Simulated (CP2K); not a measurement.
# Inner-shell spectrum of borane carbonyl

Where do the core excitations of borane carbonyl lie (C K and B K edges), and which settings decide that?

Main program and level: CP2K 2026.2; linear-response TDDFT with core-valence separation, all-electron GAPW.

### 1. Set-up

Bond lengths: B1–C2 1.544 Å, C2–O3 1.128 Å, B1–H4 1.191 Å, B1–H5 1.191 Å, B1–H6 1.191 Å. Angles: B1–C2–O3 180.0°, C2–B1–H4 109.5°, C2–B1–H5 109.5°, C2–B1–H6 109.5°, H4–B1–H5 109.5°, H4–B1–H6 109.5°, H5–B1–H6 109.5°.

### 2. Geometry

The start structure is a rough guess, built from the bonding pattern.

run.inp reads:

```
&GLOBAL
  PROJECT mol
  RUN_TYPE GEO_OPT
  PRINT_LEVEL LOW
  PREFERRED_DIAG_LIBRARY SCALAPACK
&END GLOBAL
&MOTION
  &GEO_OPT
    OPTIMIZER BFGS
    MAX_ITER 60
    MAX_FORCE 6.0E-4
    MAX_DR 6.0E-3
    RMS_DR 3.0E-3
  &END GEO_OPT
&END MOTION
&FORCE_EVAL
  &DFT
    BASIS_SET_FILE_NAME BASIS_MOLOPT_UZH
    POTENTIAL_FILE_NAME POTENTIAL_UZH
    CHARGE 0
    &MGRID
      CUTOFF 320
      REL_CUTOFF 40
    &END MGRID
    &SCF
      EPS_SCF 1.0E-6
      MAX_SCF 60
    &END SCF
    &XC
      &XC_FUNCTIONAL PBE
      &END XC_FUNCTIONAL
    &END XC
  &END DFT
  &SUBSYS
    &CELL
      ABC 11 11 11
      PERIODIC XYZ
    &END CELL
    &TOPOLOGY
      &CENTER_COORDINATES
      &END CENTER_COORDINATES
    &END TOPOLOGY
    &COORD
      B    -0.504100    0.004000   -0.008700
      C     1.039400   -0.008300    0.017900
      O     2.167200   -0.017400    0.037200
      H    -0.895600   -0.861800   -0.726800
      H    -0.921300   -0.174200    1.092600
      H    -0.885600    1.057700   -0.412200
    &END COORD
    &KIND B
      BASIS_SET TZV2P-MOLOPT-PBE-GTH-q3
      POTENTIAL GTH-PBE-q3
    &END KIND
    &KIND C
      BASIS_SET TZV2P-MOLOPT-PBE-GTH-q4
      POTENTIAL GTH-PBE-q4
    &END KIND
    &KIND O
      BASIS_SET TZV2P-MOLOPT-PBE-GTH-q6
      POTENTIAL GTH-PBE-q6
    &END KIND
    &KIND H
      BASIS_SET TZV2P-MOLOPT-PBE-GTH-q1
      POTENTIAL GTH-PBE-q1
    &END KIND
  &END SUBSYS
&END FORCE_EVAL
```

Command:

```console
$ OMP_NUM_THREADS=2 cp2k.psmp -i run.inp -o run.out
```

Numbers of over 12 decimals in the logs are rounded to 6 here.

What it wrote:

```text
 [... set-up and first SCF ...]
    15 DIIS/Diag.  0.88E-06    0.7     0.00000057       -26.2896776504 -1.75E-11
  *** SCF run converged in    15 steps ***
  Electronic density on regular grids:        -15.9999999904        0.0000000096
  Core density on regular grids:               15.9999999987       -0.0000000013
  Total charge density on r-space grids:        0.0000000083
  Total charge density g-space grids:           0.0000000083
  Overlap energy of the core charge distribution:               9.12896e-06
[...]
Total charge density on r-space grids:        0.0000000870
  Total charge density g-space grids:           0.0000000870
  Overlap energy of the core charge distribution:               6.1148e-06
  Self energy of the core charge distribution:                -65.146696
  Core Hamiltonian energy:                                     19.283178
  Hartree energy:                                              26.814136
  Exchange-correlation energy:                                 -7.244379
  Total energy:                                               -26.293755
 ENERGY| Total FORCE_EVAL ( QS ) energy [hartree]            -26.293755
```

The job ended after 1.9 min (2 threads of Arm Neoverse V2, shared host; peak memory 0.72 GiB).

The optimisation converged. Bond lengths (Å): B1–C2 1.501, C2–O3 1.148, B–H 1.212.

### 3. C K edge, PBEh(45%), aug-cc-pVTZ

One atom of each bonding pattern is excited: C2 (bonded to B and O).

run.inp reads:

```
&GLOBAL
  PROJECT mol
  RUN_TYPE ENERGY
  PRINT_LEVEL LOW
  PREFERRED_DIAG_LIBRARY SCALAPACK
&END GLOBAL
&FORCE_EVAL
  &DFT
    BASIS_SET_FILE_NAME EMSL_BASIS_SETS
    POTENTIAL_FILE_NAME POTENTIAL
    AUTO_BASIS RI_XAS MEDIUM
    CHARGE 0
    &MGRID
      CUTOFF 300
      REL_CUTOFF 50
      NGRIDS 5
    &END MGRID
    &QS
      METHOD GAPW
    &END QS
    &POISSON
      PERIODIC NONE
      PSOLVER WAVELET
    &END POISSON
    &SCF
      SCF_GUESS ATOMIC
      EPS_SCF 1.0E-07
      MAX_SCF 60
    &END SCF
    &XC
      &XC_FUNCTIONAL
        &HYB_GGA_XC_PBEH
          _BETA 0.45
        &END HYB_GGA_XC_PBEH
      &END XC_FUNCTIONAL
      &HF
        FRACTION 0.45
        &MEMORY
          MAX_MEMORY 3600
        &END MEMORY
      &END HF
    &END XC
    &XAS_TDP
      &DONOR_STATES
        DEFINE_EXCITED BY_INDEX
        ATOM_LIST 2
        STATE_TYPES 1s
        N_SEARCH 3
        LOCALIZE
      &END DONOR_STATES
      TAMM_DANCOFF T
      N_EXCITED 30
      GRID C 150 200
      &KERNEL
        RI_REGION 3
        &XC_FUNCTIONAL
          &HYB_GGA_XC_PBEH
            _BETA 0.45
          &END HYB_GGA_XC_PBEH
        &END XC_FUNCTIONAL
        &EXACT_EXCHANGE
          FRACTION 0.45
        &END EXACT_EXCHANGE
      &END KERNEL
    &END XAS_TDP
    &LOCALIZE
    &END LOCALIZE
  &END DFT
  &SUBSYS
    &CELL
      ABC 11 11 11
      PERIODIC NONE
    &END CELL
    &TOPOLOGY
      &CENTER_COORDINATES
      &END CENTER_COORDINATES
    &END TOPOLOGY
    &COORD
      B    -0.531540   -0.000745   -0.001176
      C     0.969393   -0.001435    0.006629
      O     2.117480    0.000329    0.008759
      H    -0.847609   -0.903590   -0.746041
      H    -0.863554   -0.188887    1.149302
      H    -0.844170    1.094328   -0.417472
    &END COORD
    &KIND B
      BASIS_SET aug-cc-pVTZ
      POTENTIAL ALL
    &END KIND
    &KIND C
      BASIS_SET aug-cc-pVTZ
      POTENTIAL ALL
    &END KIND
    &KIND O
      BASIS_SET aug-cc-pVTZ
      POTENTIAL ALL
    &END KIND
    &KIND H
      BASIS_SET aug-cc-pVTZ
      POTENTIAL ALL
    &END KIND
  &END SUBSYS
&END FORCE_EVAL
```

What it wrote:

```text
[banner, memory and clock lines left out]
 [... set-up lines ...]
 [... banner ...]
 TOTAL NUMBERS AND MAXIMUM NUMBERS
  Total number of            - Atomic kinds:                                   4
                             - Atoms:                                          6
                             - Shell sets:                                    66
                             - Shells:                                        69
                             - Primitive Cartesian functions:                 99
                             - Cartesian basis functions:                    240
                             - Spherical basis functions:                    207
  Maximum angular momentum of the orbital basis functions:                     3
 SCF PARAMETERS         Density guess:                                    ATOMIC
                        max_scf:                                              60
                        max_scf_history:                                       0
                        max_diis:                                              4
                        eps_scf:                                        1.00E-07
                        eps_scf_history:                                0.00E+00
                        eps_diis:                                       1.00E-01
                        eps_eigval:                                     1.00E-05
                        level_shift [a.u.]:                             0.000000
                        Mixing method:                           DIRECT_P_MIXING
                        No outer SCF
 Extrapolation method: initial_guess
 Number of electrons:                                                         22
 Number of occupied orbitals:                                                 11
 Number of molecular orbitals:                                                11
 Number of orbital functions:                                                207
 Number of independent orbital functions:                                    207
 SCF WAVEFUNCTION OPTIMIZATION
  Step     Update method      Time    Convergence         Total energy    Change
     1 P_Mix/Diag. 0.40E+00   15.3     0.60844368      -140.3077914444 -1.40E+02
     2 P_Mix/Diag. 0.40E+00    2.0     0.35639802      -140.0405779656  2.67E-01
     3 P_Mix/Diag. 0.40E+00    2.0     0.20640258      -139.9329923945  1.08E-01
     4 P_Mix/Diag. 0.40E+00    2.0     0.12090625      -139.8890559214  4.39E-02
     5 P_Mix/Diag. 0.40E+00    2.0     0.07110757      -139.8704047099  1.87E-02
     6 DIIS/Diag.  0.45E-02    2.0     0.04220449      -139.8620754449  8.33E-03
     7 DIIS/Diag.  0.11E-02    2.0     0.00188066      -139.8538209956  8.25E-03
     8 DIIS/Diag.  0.76E-03    2.0     0.00031675      -139.8538214944 -4.99E-07
     9 DIIS/Diag.  0.42E-03    2.0     0.00016612      -139.8538219059 -4.11E-07
    10 DIIS/Diag.  0.13E-03    2.0     0.00002214      -139.8538220408 -1.35E-07
    11 DIIS/Diag.  0.28E-04    2.0     0.00000579      -139.8538220469 -6.06E-09
    12 DIIS/Diag.  0.25E-04    2.0     0.00000205      -139.8538220470 -1.18E-10
    13 DIIS/Diag.  0.13E-05    2.0     0.00000059      -139.8538220472 -1.82E-10
    14 DIIS/Diag.  0.28E-06    2.0     0.00000012      -139.8538220472 -1.45E-12
    15 DIIS/Diag.  0.14E-06    2.0     0.00000008      -139.8538220472  2.84E-14
  *** SCF run converged in    15 steps ***
  Electronic density on regular grids:        -16.4352750307        5.5647249693
  Core density on regular grids:               22.0000000000       -0.0000000000
  Hard and soft densities (Lebedev):         -128.3595965065     -122.7948721605
  Total Rho_soft + Rho1_hard - Rho1_soft      -21.9999993767
  Total charge density (r-space):               0.0000006233
  Total Rho_soft + Rho0_soft (g-space):         0.0000005162
  Overlap energy of the core charge distribution:               2.30817e-05
  Self energy of the core charge distribution:               -122.506627
  Core Hamiltonian energy:                                    -19.045072
  Hartree energy:                                              41.829693
  Exchange-correlation energy:                                 -4.385228
  Hartree-Fock Exchange energy:                                -8.208176
  GAPW| Exc from hard and soft atomic rho1:                    -6.323731
  GAPW| local Eh = 1 center integrals:                        -21.214704
  Total energy:                                              -139.853822
  !===========================================================================!
  !                              XAS TDP                                      !
  !    Starting TDDFPT driven X-rays absorption spectroscopy calculations     !
  !===========================================================================!
  # Create and initialize the XAS_TDP environment
 LOCALIZE| The spread relative to a set of orbitals is computed
 LOCALIZE| Orbitals to be localized: Those with index between          1 and        3
 LOCALIZE| Spread defined by the Berry phase operator
 LOCALIZE| Optimal unitary transformation generated by Jacobi algorithm
  XAS_TDP| Reference calculation: Restricted Closed-Shell Kohn-Sham
  XAS_TDP| Tamm-Dancoff Approximation (TDA): On
  XAS_TDP| Transition Dipole Representation: VELOCITY
  XAS_TDP| EPS_PGF_XAS: 1.0E-05 (= EPS_PGF_ORB)
  XAS_TDP| EPS_FILTER: 1.0E-10
  XAS_TDP| Radial Grid(s) Info: Kind,  na,  nr
                                   C, 150, 200
  XAS_TDP| RI Region's Radius:  3.00 Ang
  XAS_TDP| XC Kernel Functional(s) used for the kernel:
 [... set-up lines ...]
  XAS_TDP| Exact Exchange Kernel: Yes
  EXACT_EXCHANGE| Scale: 0.450
  EXACT_EXCHANGE| Potential : Coulomb
  EXACT_EXCHANGE| EPS_SCREENING: 1.0E-08
  XAS_TDP| Overlap matrix occupation:  1.00
  # Localizing core orbitals for better identification
    Spread Functional     sum_in -w_i ln(|z_in|^2)    sum_in w_i(1-|z_in|^2)
                          sum_in w_i(1-|z_in|^2)/n
    Initial Spread (Berry) :                 0.2984788655        0.2979616722
                                             0.0993205574
    Localization by iterative Jacobi rotation
    Localization  for spin   1 converged in      1 iterations
    Spread Functional     sum_in -w_i ln(|z_in|^2)    sum_in w_i(1-|z_in|^2)
                          sum_in w_i(1-|z_in|^2)/n
    Total Spread (Berry) :                   0.2984785206        0.2979613285
                                             0.0993204428
  # Diagonalize localized MOs wrt the KS matrix in the subspace of each excited
    atom for better donor state identification.
  # Assign the relevant subset of the    3  lowest energy MOs to excited atoms
                    Associated    Associated        Distance to   MO spread (Ang^2)
  Spin  MO index    atom index     atom kind    MO center (Ang)   -w_i ln(|z_ij|^2)
     1         2             2             C          2.598E-04           2.760E-02
  # Integrating the xc kernel on the atomic grids ...
      Excited atom, natoms in RI_REGION:
                 2                    6
  # Computing the RI 3-center Coulomb integrals ...
  # Computing the RI 3-center Exchange integrals for batch    1(/   1) of 1 atoms of kind: C
  # Start of calculations for donor state of type 1s for atom   2 of kind C
    The following localized MO(s) have been associated with the donor state(s)
    based on the overlap with the components of a minimal STO basis:
                                             Spin   MO index     overlap(sum)
                                                1          2          1.01055
    The next best overlap for spin 1 is 0.00000 for MO with index    1
    Mulliken population analysis retricted to the associated MO(s) yields:
                                                  Spin  MO index     charge
                                                     1         2      1.012
    Calculations done:
    First singlet XAS excitation energy (eV):                282.479065
  !===========================================================================!
  !     End of TDDFPT driven X-rays absorption spectroscopy calculations      !
  !===========================================================================!
 ENERGY| Total FORCE_EVAL ( QS ) energy [hartree]           -139.853822
```

The job ended after 51 s (2 threads; peak memory 2.3 GiB; 91 s of CPU time).

207 basis functions. The leading line of an atom is its first one with 35 % of the strongest within 2.5 eV of its lowest line over the strength cut. The first lines with a strength over 0.0015, states within 0.01 eV together:

| atom | energy (eV) | states | strength, one atom |
| --- | --- | --- | --- |
| C2 (bonded to B and O) | 282.48 | 2 | 0.1637 |
|  | 289.86 | 2 | 0.0022 |
|  | 291.06 | 2 | 0.0033 |
|  | 292.06 | 1 | 0.0024 |
|  | 292.08 | 2 | 0.0026 |
|  | 293.41 | 1 | 0.0016 |
|  | 293.80 | 2 | 0.0095 |

On this uncorrected scale the thresholds (GW2X ionisation energy less its shift, from the run below) lie at C2 290.7 eV; lines above them are discretised continuum.

Broadened with Gaussians of full width 0.5 eV, alike atoms added (oscillator strength per eV; rows of zeros left out):

| E (eV) | sum |
| --- | --- |
| 281.75 | 0.001 |
| 282.00 | 0.024 |
| 282.25 | 0.169 |
| 282.50 | 0.304 |
| 282.75 | 0.139 |
| 283.00 | 0.016 |
| 288.25 | 0.002 |
| 288.50 | 0.002 |
| 288.75 | 0.001 |
| 289.50 | 0.001 |
| 289.75 | 0.004 |
| 290.00 | 0.004 |
| 290.25 | 0.002 |
| 290.50 | 0.002 |
| 290.75 | 0.006 |
| 291.00 | 0.009 |
| 291.25 | 0.005 |
| 291.50 | 0.001 |
| 291.75 | 0.003 |
| 292.00 | 0.009 |
| 292.25 | 0.007 |
| 292.50 | 0.001 |
| 293.00 | 0.001 |
| 293.25 | 0.004 |
| 293.50 | 0.010 |
| 293.75 | 0.019 |
| 294.00 | 0.011 |
| 294.25 | 0.003 |
| 294.50 | 0.007 |
| 294.75 | 0.017 |
| 295.00 | 0.012 |
| 295.25 | 0.003 |
| 295.50 | 0.001 |
| 295.75 | 0.004 |
| 296.00 | 0.010 |
| 296.25 | 0.009 |

### 4. GW2X correction, C K edge

Changed: GW2X switched on. The orbitals of the earlier run with this functional and basis are copied in, so most of the SCF is skipped.

Edit run.inp of step 3 so:

```diff
@@ -25,3 +25,3 @@
     &SCF
-      SCF_GUESS ATOMIC
+      SCF_GUESS RESTART
       EPS_SCF 1.0E-07
@@ -64,2 +64,4 @@
       &END KERNEL
+      &GW2X
+      &END GW2X
     &END XAS_TDP
```

What it wrote:

```text
 [... SCF ...]
 Total energy:                                              -139.853822
 [...]
  # Start of calculations for donor state of type 1s for atom   2 of kind C
    The following localized MO(s) have been associated with the donor state(s)
    based on the overlap with the components of a minimal STO basis:
                                             Spin   MO index     overlap(sum)
                                                1          2          1.01055
    The next best overlap for spin 1 is 0.00000 for MO with index    1
    Mulliken population analysis retricted to the associated MO(s) yields:
                                                  Spin  MO index     charge
                                                     1         2      1.012
    - GW2X correction for donor MO with spin  1 and MO index    2:
                             iteration                convergence (eV)
                                     1                       11.446196
                                     2                        1.472740
                                     3                        0.010734
                                     4                        0.000001
      Final GW2X shift for this donor MO (eV):   6.202584
    Calculations done:
    First singlet XAS excitation energy (eV):                288.681648
    Ionization potentials for XPS (GW2X):                    296.942603
  !===========================================================================!
  !     End of TDDFPT driven X-rays absorption spectroscopy calculations      !
  !===========================================================================!
 ENERGY| Total FORCE_EVAL ( QS ) energy [hartree]           -139.177079
```

It took 25 s on 2 threads; peak memory 2.5 GiB; 43 s of CPU time.

The closing ENERGY line (-139.177 Ha) differs from the SCF total energy (-139.854 Ha); it is printed after the GW2X step and isn't used here.

Against PBEh(45%) in aug-cc-pVTZ, the leading line moves by +6.20 eV, to 288.68 eV.

| atom | GW2X shift (eV) | core ionisation energy (eV) | leading line (eV) | term value (eV) |
| --- | --- | --- | --- | --- |
| C2 | 6.20 | 296.94 | 288.68 | 8.26 |

### 5. B K edge, PBEh(45%), aug-cc-pVTZ

One atom of each bonding pattern is excited: B1 (bonded to C and 3 H).

Edit run.inp of step 4 so:

```diff
@@ -45,3 +45,3 @@
         DEFINE_EXCITED BY_INDEX
-        ATOM_LIST 2
+        ATOM_LIST 1
         STATE_TYPES 1s
@@ -52,3 +52,3 @@
       N_EXCITED 30
-      GRID C 150 200
+      GRID B 150 200
       &KERNEL
@@ -64,4 +64,2 @@
       &END KERNEL
-      &GW2X
-      &END GW2X
     &END XAS_TDP
```

What it wrote:

```text
 [... SCF ...]
 Total energy:                                              -139.853822
 [...]
  # Start of calculations for donor state of type 1s for atom   1 of kind B
    The following localized MO(s) have been associated with the donor state(s)
    based on the overlap with the components of a minimal STO basis:
                                             Spin   MO index     overlap(sum)
                                                1          3          0.99979
    The next best overlap for spin 1 is 0.00000 for MO with index    1
    Mulliken population analysis retricted to the associated MO(s) yields:
                                                  Spin  MO index     charge
                                                     1         3      1.000
    Calculations done:
    First singlet XAS excitation energy (eV):                184.911095
  !===========================================================================!
  !     End of TDDFPT driven X-rays absorption spectroscopy calculations      !
  !===========================================================================!
 ENERGY| Total FORCE_EVAL ( QS ) energy [hartree]           -139.853822
```

Wall time 25 s (2 threads); peak memory 2.3 GiB.

207 basis functions. The leading line of an atom is its first one with 35 % of the strongest within 2.5 eV of its lowest line over the strength cut. The first lines with a strength over 0.0015, states within 0.01 eV together:

| atom | energy (eV) | states | strength, one atom |
| --- | --- | --- | --- |
| B1 (bonded to C and 3 H) | 188.58 | 2 | 0.0208 |
|  | 188.99 | 1 | 0.0275 |
|  | 189.22 | 2 | 0.0207 |
|  | 190.52 | 1 | 0.0137 |
|  | 190.70 | 1 | 0.0089 |
|  | 191.63 | 2 | 0.0567 |
|  | 192.57 | 3 | 0.0045 |

On this uncorrected scale the thresholds (GW2X ionisation energy less its shift, from the run below) lie at B1 189.5 eV; lines above them are discretised continuum.

Broadened with Gaussians of full width 0.5 eV, alike atoms added (oscillator strength per eV; rows of zeros left out):

| E (eV) | sum |
| --- | --- |
| 188.00 | 0.001 |
| 188.25 | 0.012 |
| 188.50 | 0.041 |
| 188.75 | 0.060 |
| 189.00 | 0.080 |
| 189.25 | 0.064 |
| 189.50 | 0.020 |
| 189.75 | 0.003 |
| 190.00 | 0.003 |
| 190.25 | 0.015 |
| 190.50 | 0.037 |
| 190.75 | 0.031 |
| 191.00 | 0.010 |
| 191.25 | 0.021 |
| 191.50 | 0.086 |
| 191.75 | 0.092 |
| 192.00 | 0.025 |
| 192.25 | 0.004 |
| 192.50 | 0.008 |
| 192.75 | 0.006 |
| 193.00 | 0.001 |
| 193.25 | 0.002 |
| 193.50 | 0.010 |
| 193.75 | 0.016 |
| 194.00 | 0.018 |
| 194.25 | 0.017 |
| 194.50 | 0.006 |
| 194.75 | 0.007 |
| 195.00 | 0.015 |

[end of part 1 of 2]

[Banner, clock and machine lines of the logs are left out without a mark of their own.]

[Logs are printed without paths, hosts, clocks, repeated set-up lines and the standing remarks that a program may print on its own settings, such as how far it seeks lower states.]

[Hosts, paths, dates, database ids (printed as entryN), source tags and the programs' standing remarks are cut or masked in the printed files.]
